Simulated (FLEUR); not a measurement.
# Anisotropy of 1 ML Co on Ir(111), 3 substrate layers with FLEUR, part 2 of 2

Wanted: anisotropy for 1 ML Co on Ir(111), 3 substrate layers, with the cost of each step.

FLEUR MaX-R8.1; PBE; all-electron FLAPW film, Dirac cores, scalar-relativistic bands.

So far. Step 2 (The magnetic state): After 56 cycles the largest moment stands at 1.87 μB.

## Step 5: Spin–orbit coupling, moments along z

Level of this step: PBE; all-electron FLAPW film, Dirac cores, scalar-relativistic bands with spin-orbit coupling (FLEUR).

Spin–orbit coupling ties the spins to the lattice and lets orbital moments form.

A new self-consistent run of the start ferro +, with the moments along z. The k list default-1 (kpts.xml, not shown) is a Γ-centred 27×27×1 mesh.

The input, inp.xml:

```
<?xml version="1.0" encoding="UTF-8" standalone="no"?>
<fleurInput fleurInputVersion="0.39">
   <comment>
      CoIr3
   </comment>
   <calculationSetup>
      <cutoffs Kmax="3.6" Gmax="10.8" GmaxXC="10.8" numbands="142"/>
      <scfLoop itmax="150" minDistance="0.00002" maxIterBroyd="15" imix="Anderson" alpha="0.03" precondParam="0.0" spinf="2.0" sdNocoIR="T"/>
      <coreElectrons ctail="T" frcor="F" kcrel="0" coretail_lmax="0"/>
      <xcFunctional name="pbe" relativisticCorrections="F"/>
      <magnetism jspins="2"/>
      <soc l_soc="T" theta="0.0" phi="0.0" spav="F"/>
      <expertModes spex="0" secvar="F"/>
      <geometryOptimization l_f="F" forcealpha="1.0" forcemix="BFGS" epsdisp="0.00001" epsforce="0.00001"/>
      <ldaU l_linMix="F" mixParam="0.05" spinf="1.0"/>
   </calculationSetup>
   <cell>
      <bzIntegration valenceElectrons="62.0" mode="hist" fermiSmearingEnergy="0.00183747">
         <kPointListSelection listName="default-1"/>
         <xi:include xmlns:xi="http://www.w3.org/2001/XInclude" href="kpts.xml"> </xi:include>
      </bzIntegration>
      <xi:include xmlns:xi="http://www.w3.org/2001/XInclude" href="sym.xml"> </xi:include>
      <filmLattice scale="1.0" dVac="17.79" dTilda="20.29">
         <bravaisMatrixFilm>
            <row-1>    5.1298510166768621    -0.0000001111158961</row-1>
            <row-2>   -2.5649254121041283     4.4425813536382073</row-2>
         </bravaisMatrixFilm>
         <vacuumEnergyParameters vacuum="1" spinUp="-.25" spinDown="-.25"/>
         <vacuumEnergyParameters vacuum="2" spinUp="-.25" spinDown="-.25"/>
      </filmLattice>
   </cell>
   <atomSpecies>
      <species name="Iridium (Ir)" element="Ir" atomicNumber="77">
         <mtSphere radius="2.34" gridPoints="773" logIncrement="0.017"/>
         <atomicCutoffs lmax="8" lnonsphr="6"/>
         <electronConfig flipSpins="F">
            <coreConfig>(1s1/2) (2s1/2) (2p1/2) (2p3/2) (3s1/2) (3p1/2) (3p3/2) (4s1/2) (3d3/2) (3d5/2) (4p1/2) (4p3/2) (5s1/2) (4d3/2) (4d5/2) (4f5/2) (4f7/2)</coreConfig>
            <valenceConfig>(5p1/2) (5p3/2) (6s1/2) (5d3/2) (5d5/2)</valenceConfig>
            <stateOccupation state="(5d3/2)" spinUp="1.400000" spinDown="1.400000"/>
            <stateOccupation state="(5d5/2)" spinUp="2.100000" spinDown="2.100000"/>
         </electronConfig>
         <energyParameters s="6" p="6" d="5" f="5"/>
         <lo type="SCLO" l="1" n="5" eDeriv="0"/>
      </species>
      <species name="Cobalt (Co2.000" element="Co" atomicNumber="27">
         <mtSphere radius="2.34" gridPoints="773" logIncrement="0.016"/>
         <atomicCutoffs lmax="8" lnonsphr="6"/>
         <electronConfig flipSpins="F">
            <coreConfig>(1s1/2) (2s1/2) (2p1/2) (2p3/2)</coreConfig>
            <valenceConfig>(3s1/2) (3p1/2) (3p3/2) (4s1/2) (3d3/2) (3d5/2)</valenceConfig>
            <stateOccupation state="(3d3/2)" spinUp="1.5" spinDown="1.3"/>
            <stateOccupation state="(3d5/2)" spinUp="3.0" spinDown="1.2"/>
         </electronConfig>
         <energyParameters s="4" p="4" d="3" f="4"/>
         <lo type="SCLO" l="0" n="3" eDeriv="0"/>
         <lo type="SCLO" l="1" n="3" eDeriv="0"/>
      </species>
   </atomSpecies>
   <atomGroups>
      <atomGroup species="Iridium (Ir)">
         <filmPos label="                   1">.0000000000 .0000000000 -6.1571821590</filmPos>
         <force calculate="T" relaxXYZ="TTT"/>
      </atomGroup>
      <atomGroup species="Iridium (Ir)">
         <filmPos label="                   2">-1.000/3.000 1.000/3.000 -1.9687660807</filmPos>
         <force calculate="T" relaxXYZ="TTT"/>
      </atomGroup>
      <atomGroup species="Iridium (Ir)">
         <filmPos label="                   3">1.000/3.000 -1.000/3.000 2.2196112272</filmPos>
         <force calculate="T" relaxXYZ="TTT"/>
      </atomGroup>
      <atomGroup species="Cobalt (Co2.000">
         <filmPos label="                   4">.0000000000 .0000000000 6.1571821590</filmPos>
         <force calculate="T" relaxXYZ="TTT"/>
      </atomGroup>
   </atomGroups>
   <output dos="F" band="F" slice="F">
      <bandDOS minEnergy="-.5*Htr" maxEnergy="0.5*Htr" sigma="0.015" storeEVData="T"/>
      <plotting iplot="0" polar="F">
         <plot TwoD="T" vec1="  1.0  0.0  0.0" vec2="  0.0  1.0  0.0" vec3="  0.0  0.0  1.0" zero="  0.0  0.0 -0.5" file="plot"/>
      </plotting>
      <moessbauerParams electricFieldGradient="F" isomerShift="F" coreHyperfine="F" valenceHyperfine="F"/>
   </output>
</fleurInput>
```

The input, crystal.txt:

```
CoIr3
&input film=T cartesian=F /
2.71460025339  -0.00000005880  0.00000000000
-1.35730007577  2.35091280996  0.00000000000
0.00000000000  0.00000000000  1.00000000000
1.8897261246
1.0 1.0 1.0

4
77 0.00000000000  0.00000000000  -6.15718215901
77 0.66666666667  0.33333333333  -1.96876608065
77 0.33333333333  0.66666666667  2.21961122720
27 0.00000000000  0.00000000000  6.15718215901 : 2.000

&soc 0.0000000 0.0000000 /
&kpt div1=27 div2=27 div3=1 gamma=T /
```

Launch:

```sh
$ OMP_NUM_THREADS=1 inpgen -f crystal.txt > inpgen.log  # inp.xml is then edited as shown
$ OMP_NUM_THREADS=1 mpirun -n 4 fleur_MPI > fleur.log
```

The log of the run:

```text
[banner, memory and clock lines left out]
Welcome to FLEUR        (www.flapw.de)
      MaX-Release 8.1          (www.max-centre.eu)

 ========== k-point set info ==========
 Selected k-point list: default-1
 k-point list type: mesh
 0 x 0 x 0
 Number of k points: 248

 [... set-up left out ...]
 Iteration:     1   Distance:      18.02421375 me/bohr^3
 Iteration:     2   Distance:      40.91156742 me/bohr^3
 Iteration:     3   Distance:      13.49911736 me/bohr^3
 Iteration:     4   Distance:      23.63252195 me/bohr^3
 Iteration:     5   Distance:      22.26783267 me/bohr^3
 Iteration:     6   Distance:      16.31975249 me/bohr^3
 Iteration:     7   Distance:      10.32176798 me/bohr^3
 Iteration:     8   Distance:      10.83073202 me/bohr^3
 Iteration:     9   Distance:       8.11936714 me/bohr^3
 Iteration:    10   Distance:       3.29718117 me/bohr^3
[... 34 iterations left out ...]
 Iteration:    45   Distance:       0.00086621 me/bohr^3
 Iteration:    46   Distance:       0.00039345 me/bohr^3
 Iteration:    47   Distance:       0.00033192 me/bohr^3
 Iteration:    48   Distance:       0.00024425 me/bohr^3
 Iteration:    49   Distance:       0.00045860 me/bohr^3
 Iteration:    50   Distance:       0.00007038 me/bohr^3
 Iteration:    51   Distance:       0.00003186 me/bohr^3
 Iteration:    52   Distance:       0.00002893 me/bohr^3
 Iteration:    53   Distance:       0.00003916 me/bohr^3
 Iteration:    54   Distance:       0.00001669 me/bohr^3

 ********************************************************************
 Run finished successfully
 Stop message:
   all done
 ********************************************************************

--- out.xml (last complete iteration) ---
<iteration numberForCurrentRun="   54" overallNumber="   54">
         [... left out ...]
         <bandgap value="0.0000000000" units="eV"/>
         <sumValenceSingleParticleEnergies value="-68.0401797990" units="Htr"/>
         <FermiEnergy value="-0.1757763141" units="Htr"/>
         [... left out ...]
         <magneticMomentsInMTSpheres units="muBohr">
            <globalMagMoment atomType="1" vec="0.00000   0.00000  -0.07709"/>
            <globalMagMoment atomType="2" vec="0.00000   0.00000  -0.08457"/>
            <globalMagMoment atomType="3" vec="0.00000   0.00000   0.17029"/>
            <globalMagMoment atomType="4" vec="0.00000   0.00000   1.86581"/>
         </magneticMomentsInMTSpheres>
         <orbitalMomentsInMTSpheres units="muBohr">
            <globalMagMoment atomType="1" vec="0.00000   0.00000  -0.00846"/>
            <globalMagMoment atomType="2" vec="0.00000   0.00000  -0.01364"/>
            <globalMagMoment atomType="3" vec="0.00000   0.00000   0.00729"/>
            <globalMagMoment atomType="4" vec="0.00000   0.00000   0.11626"/>
         </orbitalMomentsInMTSpheres>
         [... left out ...]
         <totalEnergy value="   -54967.9548762627" units="Htr">
            <sumOfEigenvalues value="   -33832.4050104742">
               <coreElectrons value="-33764.3648306752"/>
               <valenceElectrons value="-68.0401797990"/>
            </sumOfEigenvalues>
         [... left out ...]
            <freeEnergy value="-54967.9565453715"/>
            <extrapolationTo0K value="-54967.9557108171"/>
         </totalEnergy>
         <densityConvergence units="me/bohr^3">
            <chargeDensity spin="1" distance="0.0000063498"/>
            <chargeDensity spin="2" distance="0.0000142317"/>
            <overallChargeDensity distance="0.0000166895"/>
            <spinDensity distance="0.0000143938"/>
         </densityConvergence>
      </iteration>
```

It took 33 min on 4 MPI ranks of Arm Neoverse V2, shared host; peak memory 1.3 GiB; 2.2 h of CPU time.

Spin moment in the muffin-tin sphere by atom:

| atom | spin moment in the muffin-tin sphere (μB) |
| --- | --- |
| Ir1 | -0.08 |
| Ir2 | -0.08 |
| Ir3 | 0.17 |
| Co4 | 1.87 |

Read from the output:

```
free energy                                                       : -1495754.2967 eV
program's band gap on this mesh (in a metal only a level spacing) : 0 eV
magnetization                                                     : 1.800 μB
final state                                                       : ferromagnetic, with opposed induced moments
orbital moment along the spin                                     : 0.1163 μB
```

Orbital moment in the sphere, along the spin axis by atom:

| atom | orbital moment in the sphere, along the spin axis (μB) |
| --- | --- |
| Ir1 | -0.008 |
| Ir2 | -0.014 |
| Ir3 | 0.007 |
| Co4 | 0.116 |

## Step 6: What came out

| Quantity | Value |
| --- | --- |
| reference state | ferromagnetic, with opposed induced moments |
| largest sphere moment | 1.87 μB |
| easy direction of those tried | z |
| energy along x less z, force theorem | 1.32 meV a primitive cell |
| orbital moment on the atom of largest spin, along its spin (spin–orbit run) | 0.116 μB |

By the force theorem the moments prefer z; shape anisotropy is not in it, and in a film it favours the plane. The difference for the second direction goes from 0.36 meV (mesh 17×17×1, 126 states, 6 min of CPU time) to 1.3 meV (mesh 27×27×1, 126 states, 15 min), so it is not converged. The orbital moment is parallel to the spin, as Hund's third rule has it for a shell over half filled. The state was typed, and no other order was converged beside it, so it need not be the ground state. A substrate of 3 unrelaxed layers is a model; thickness and relaxation can move these numbers.

[Logs and program files are shortened in this print: banners, set-up blocks, solver, clock and traceback lines can be left out without a mark of their own.]

[Logs are printed without paths, hosts, clocks, repeated set-up lines and the standing remarks that a program may print on its own settings, such as how far it seeks lower states.]

[Hosts, paths, dates, database ids (printed as entryN), source tags and the programs' standing remarks are cut or masked in the printed files.]

[Where a cell is said to come from a database of computed structures, the database is the Materials Project.]
